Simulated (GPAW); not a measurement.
## 1T-NiO2 monolayer: work function by functional and basis

Aim: the work function of both faces of 1T-NiO2 monolayer, and its spread over functionals and bases. Where a layer proves gapped, the work function hangs on where the smearing puts the Fermi level, and the band edges take its place.

Main program and level: GPAW 26.7.0; GPAW, PAW setups; layer in a repeated cell with vacuum, relaxation of atoms and in-plane cell, in the first sound run; inputs show where later runs differ.

This is a report of a sequence of runs, with most program output left out.

## 1. The structure

The cell holds 3 atoms: 2 O and 1 Ni. Its edges and angles: a = 2.590 Å, b = 2.590 Å, c = 15.990 Å, α = 90.0°, β = 90.0°, γ = 120.0°. Vacuum lies along c.

## 2. Relaxation

The atoms are relaxed first, since the surface dipole, and with it the work function, follows the positions of the outer layers.

run.py

```python
import json
import numpy as np
from ase import Atoms
from ase.filters import FrechetCellFilter
from ase.optimize import BFGS
from gpaw import GPAW, PW

slab = Atoms(
    ['O', 'Ni', 'O'],
    positions=[
        [1.29492, 0.74762, 7.00000],
        [0.00000, 0.00000, 7.99491],
        [-0.00000, 1.49525, 8.98982]],
    cell=[[2.58985, 0.0, 0.0], [-1.29492, 2.24287, 0.0], [0.0, 0.0, 15.9898]],
    pbc=[True, True, True])

slab.calc = GPAW(mode=PW(600), xc='PBE', kpts={'size': (12, 12, 1), 'gamma': True},
                 occupations={'name': 'fermi-dirac', 'width': 0.05}, nbands='160%',
                 convergence={'density': 1e-05}, maxiter=200,
                 symmetry={'tolerance': 1e-3}, txt='slab.txt')
result = {}
# The in-plane cell is free; stress needs a cell that repeats along all three vectors
path = []
opt = BFGS(FrechetCellFilter(slab, mask=[1, 1, 0, 0, 0, 1]), maxstep=0.2)
opt.attach(lambda: path.append((slab.get_potential_energy(), slab.positions.tolist(), slab.get_forces().tolist())))
result['relaxed'] = bool(opt.run(fmax=0.02, steps=45))
result['path'] = path
result['cell'] = slab.cell.tolist()
print('in-plane lattice', slab.cell.cellpar().round(4)[[0, 1, 5]])
energy = slab.get_potential_energy()
fermi = slab.calc.get_fermi_level()
v = slab.calc.get_electrostatic_potential().mean((0, 1)) - fermi
n = slab.calc.get_pseudo_density().mean((0, 1))
L = slab.cell[2, 2]
z = np.arange(len(v)) * L / len(v)
low, high = slab.positions[:, 2].min(), slab.positions[:, 2].max()
below, above = np.interp([low - 4.8, high + 4.8], z, v)
slopes = [np.interp(x, z, np.gradient(v, z)) for x in (low - 4.8, high + 4.8)]
eps = np.array([[slab.calc.get_eigenvalues(k, s) for k in range(len(slab.calc.get_ibz_k_points()))]
                for s in range(slab.calc.get_number_of_spins())]) - fermi
top, bottom = eps[eps < 0].max(), eps[eps > 0].min()
dipole = slab.get_dipole_moment()[2]
print(f'energy {energy:.4f} eV, Fermi level {fermi:.4f} eV, dipole {dipole:.5f} e A')
print(f'potential 4.8 A off the faces, from the Fermi level: lower {below:.4f} eV, upper {above:.4f} eV')
print(f'slope of the potential there: lower {slopes[0]:.5f}, upper {slopes[1]:.5f} eV/A')
print(f'nearest levels on the mesh: {top:.4f} and {bottom:.4f} eV')
print('magnetic moment', round(slab.get_magnetic_moment(), 3))
result.update(energy=energy, fermi=fermi, dipole=dipole, below=below, above=above, slopes=slopes, edges=[top, bottom],
              z=z.tolist(), v=v.tolist(), n=n.tolist(), positions=slab.positions.tolist(),
              forces=slab.get_forces(apply_constraint=False).tolist(), moments=slab.get_magnetic_moments().tolist())
json.dump(result, open('result.json', 'w'))
```

Run with:

```sh
OMP_NUM_THREADS=1 OPENBLAS_NUM_THREADS=1 python run.py
```

Wall time 2.7 min (1 thread of Arm Neoverse V2, shared host); peak memory 0.25 GiB.

This run has no spin polarisation, although Ni can carry a moment.

Numbers from this step:

- dipole along the normal: 2.54e-4 e·Å
- levels nearest the Fermi level on the mesh: -0.6978, 0.6715 eV from the Fermi level

The electrostatic potential energy of an electron (without an applied field's), less the Fermi level, planar mean by z:

```
z (Å)  electrostatic potential energy of an electron (without an applied field's), less the Fermi level, planar mean (eV)
  0.0                                                                                                                7.47
  0.5                                                                                                                7.47
  1.0                                                                                                                7.47
  1.5                                                                                                                7.47
  2.0                                                                                                                7.47
  2.5                                                                                                                7.47
  3.0                                                                                                                7.47
  3.5                                                                                                                7.47
  4.0                                                                                                                7.47
  4.5                                                                                                                7.47
  5.0                                                                                                                7.45
  5.5                                                                                                                7.37
  6.0                                                                                                                6.84
  6.5                                                                                                                3.17
  7.0                                                                                                               -11.7
  7.5                                                                                                               -8.99
  8.0                                                                                                               -15.5
  8.5                                                                                                               -8.91
  9.0                                                                                                               -11.6
  9.5                                                                                                                3.33
 10.0                                                                                                                6.86
 10.5                                                                                                                7.37
 11.0                                                                                                                7.45
 11.5                                                                                                                7.47
 12.0                                                                                                                7.47
 12.5                                                                                                                7.47
 13.0                                                                                                                7.47
 13.5                                                                                                                7.47
 14.0                                                                                                                7.47
 14.5                                                                                                                7.47
 15.0                                                                                                                7.47
 15.5                                                                                                                7.47
```

Pseudo valence density, planar mean against z:

z (Å), pseudo valence density, planar mean (e/Å³) and a bar:
```
        4       0.00 
        5       0.00 
        6       0.05 
        7       1.08 ###########
        8       3.08 ##############################
        9       1.08 ##########
       10       0.05 
       11       0.00 
       12       0.00
```

The relaxation lowered the energy of the cell by 0.810 eV (energies extrapolated to zero smearing; the optimiser's log prints free energies). The largest force left on a free atom is 0.0021 eV/Å.

## 3. The slab's potential

With the geometry fixed, the planar mean of the potential gives the vacuum level on each side.

This step: GPAW, PAW setups; slab in vacuum (GPAW 26.7.0).

The cell differs from the one that the last finished run ended in (c 15.990 → 15.937 Å).

run.py: that of step 2 with these lines changed.

```diff
@@ -3,4 +3,2 @@
 from ase import Atoms
-from ase.filters import FrechetCellFilter
-from ase.optimize import BFGS
 from gpaw import GPAW, PW
@@ -10,21 +8,14 @@
     positions=[
-        [1.29492, 0.74762, 7.00000],
-        [0.00000, 0.00000, 7.99491],
-        [-0.00000, 1.49525, 8.98982]],
-    cell=[[2.58985, 0.0, 0.0], [-1.29492, 2.24287, 0.0], [0.0, 0.0, 15.9898]],
-    pbc=[True, True, True])
+        [1.39939, 0.80794, 7.00000],
+        [-0.00000, -0.00000, 7.96872],
+        [-0.00000, 1.61588, 8.93744]],
+    cell=[[2.79879, -0.0, 0.0], [-1.39939, 2.42382, 0.0], [0.0, 0.0, 15.9374]],
+    pbc=[True, True, False])
 
-slab.calc = GPAW(mode=PW(600), xc='PBE', kpts={'size': (12, 12, 1), 'gamma': True},
+slab.calc = GPAW(mode=PW(500), xc='PBE', kpts={'size': (12, 12, 1), 'gamma': True},
                  occupations={'name': 'fermi-dirac', 'width': 0.05}, nbands='160%',
                  convergence={'density': 1e-05}, maxiter=200,
+                 poissonsolver={'dipolelayer': 'xy'},
                  symmetry={'tolerance': 1e-3}, txt='slab.txt')
 result = {}
-# The in-plane cell is free; stress needs a cell that repeats along all three vectors
-path = []
-opt = BFGS(FrechetCellFilter(slab, mask=[1, 1, 0, 0, 0, 1]), maxstep=0.2)
-opt.attach(lambda: path.append((slab.get_potential_energy(), slab.positions.tolist(), slab.get_forces().tolist())))
-result['relaxed'] = bool(opt.run(fmax=0.02, steps=45))
-result['path'] = path
-result['cell'] = slab.cell.tolist()
-print('in-plane lattice', slab.cell.cellpar().round(4)[[0, 1, 5]])
 energy = slab.get_potential_energy()
```

Wall time 17 s (1 thread); peak memory 0.18 GiB.

Numbers from this step:

- dipole along the normal: 3.91e-4 e·Å
- levels nearest the Fermi level on the mesh: -0.6926, 0.6667 eV from the Fermi level
- upper work function: 7.465 eV
- lower work function: 7.474 eV
- upper ionisation energy: 8.158 eV

Table of electrostatic potential energy of an electron (without an applied field's), less the Fermi level, planar mean by z:

```
z (Å)  electrostatic potential energy of an electron (without an applied field's), less the Fermi level, planar mean (eV)
  0.0                                                                                                                7.47
  0.5                                                                                                                7.47
  1.0                                                                                                                7.47
  1.5                                                                                                                7.47
  2.0                                                                                                                7.47
  2.5                                                                                                                7.47
  3.0                                                                                                                7.47
  3.5                                                                                                                7.47
  4.0                                                                                                                7.47
  4.5                                                                                                                7.47
  5.0                                                                                                                7.45
  5.5                                                                                                                7.36
  6.0                                                                                                                6.77
  6.5                                                                                                                2.63
  7.0                                                                                                               -12.0
  7.5                                                                                                               -9.24
  8.0                                                                                                               -15.4
  8.5                                                                                                               -8.85
  9.0                                                                                                               -11.0
  9.5                                                                                                                3.70
 10.0                                                                                                                6.90
 10.5                                                                                                                7.37
 11.0                                                                                                                7.45
 11.5                                                                                                                7.46
 12.0                                                                                                                7.46
 12.5                                                                                                                7.46
 13.0                                                                                                                7.46
 13.5                                                                                                                7.47
 14.0                                                                                                                7.47
 14.5                                                                                                                7.47
 15.0                                                                                                                7.47
 15.5                                                                                                                7.47
```

Table of pseudo valence density, planar mean by z:

z (Å), pseudo valence density, planar mean (e/Å³) and a bar:
```
        4       0.00 
        5       0.00 
        6       0.06 #
        7       1.08 ###########
        8       2.99 ##############################
        9       1.03 ##########
       10       0.05 
       11       0.00 
       12       0.00
```

The layer is gapped, so the Fermi level lies somewhere inside the gap, set by smearing and numerics, and these work functions are no property of the material; the band edges below the vacuum level are. The potential is flat to 0.002 eV/Å where it is read, so the vacuum is wide enough.

## 4. Self-consistent run: xc = "revPBE"

The same geometry under revPBE, to see how far the functional moves the levels against the vacuum.

run.py: that of step 3 with these lines changed.

```diff
@@ -14,3 +14,3 @@
 
-slab.calc = GPAW(mode=PW(500), xc='PBE', kpts={'size': (12, 12, 1), 'gamma': True},
+slab.calc = GPAW(mode=PW(500), xc='revPBE', kpts={'size': (12, 12, 1), 'gamma': True},
                  occupations={'name': 'fermi-dirac', 'width': 0.05}, nbands='160%',
```

It took 17 s on 1 thread; peak memory 0.18 GiB.

Numbers from this step:

| Quantity | Value |
| --- | --- |
| levels nearest the Fermi level on the mesh | -0.7038, 0.6789 eV from the Fermi level |
| upper work function | 7.329 eV |
| lower work function | 7.337 eV |
| upper ionisation energy | 8.033 eV |

The electrostatic potential energy of an electron (without an applied field's), less the Fermi level, planar mean by z:

z (Å), electrostatic potential energy of an electron (without an applied field's), less the Fermi level, planar mean (eV) and a bar from the least value:
```
      0.0        7.3 ##############################
      0.5        7.3 ##############################
      1.0        7.3 ##############################
      1.5        7.3 ##############################
      2.0        7.3 ##############################
      2.5        7.3 ##############################
      3.0        7.3 ##############################
      3.5        7.3 ##############################
      4.0        7.3 ##############################
      4.5        7.3 ##############################
      5.0        7.3 ##############################
      5.5        7.2 ##############################
      6.0        6.6 #############################
      6.5        2.5 ########################
      7.0      -12.1 ####
      7.5       -9.3 ########
      8.0      -15.5 
      8.5       -8.9 #########
      9.0      -11.1 ######
      9.5        3.6 #########################
     10.0        6.8 #############################
     10.5        7.2 ##############################
     11.0        7.3 ##############################
     11.5        7.3 ##############################
     12.0        7.3 ##############################
     12.5        7.3 ##############################
     13.0        7.3 ##############################
     13.5        7.3 ##############################
     14.0        7.3 ##############################
     14.5        7.3 ##############################
     15.0        7.3 ##############################
     15.5        7.3 ##############################
```

Table of pseudo valence density, planar mean by z:

```
z (Å)  pseudo valence density, planar mean (e/Å³)
    4                                      4.6e-5
    5                                     0.00137
    6                                      0.0593
    7                                        1.08
    8                                        2.99
    9                                        1.03
   10                                      0.0461
   11                                     0.00105
   12                                      3.8e-5
```

Force by atom:

```
atom  x (eV/Å)  y (eV/Å)  z (eV/Å)   size
  O1     0.000     0.000    -0.259  0.259
 Ni2     0.000     0.000     0.000  0.000
  O3     0.000     0.000     0.259  0.259
```

The highest filled level lies 0.704 eV under the Fermi level, so the ionisation energy from the upper face is 7.329 + 0.704 = 8.033 eV, against 8.158 eV in the base run.

(Part 1 of 3 ends here.)

[Logs are printed without paths, hosts, clocks, repeated set-up lines and the standing remarks that a program may print on its own settings, such as how far it seeks lower states.]

[Hosts, paths, dates, database ids (printed as entryN), source tags and the programs' standing remarks are cut or masked in the printed files.]
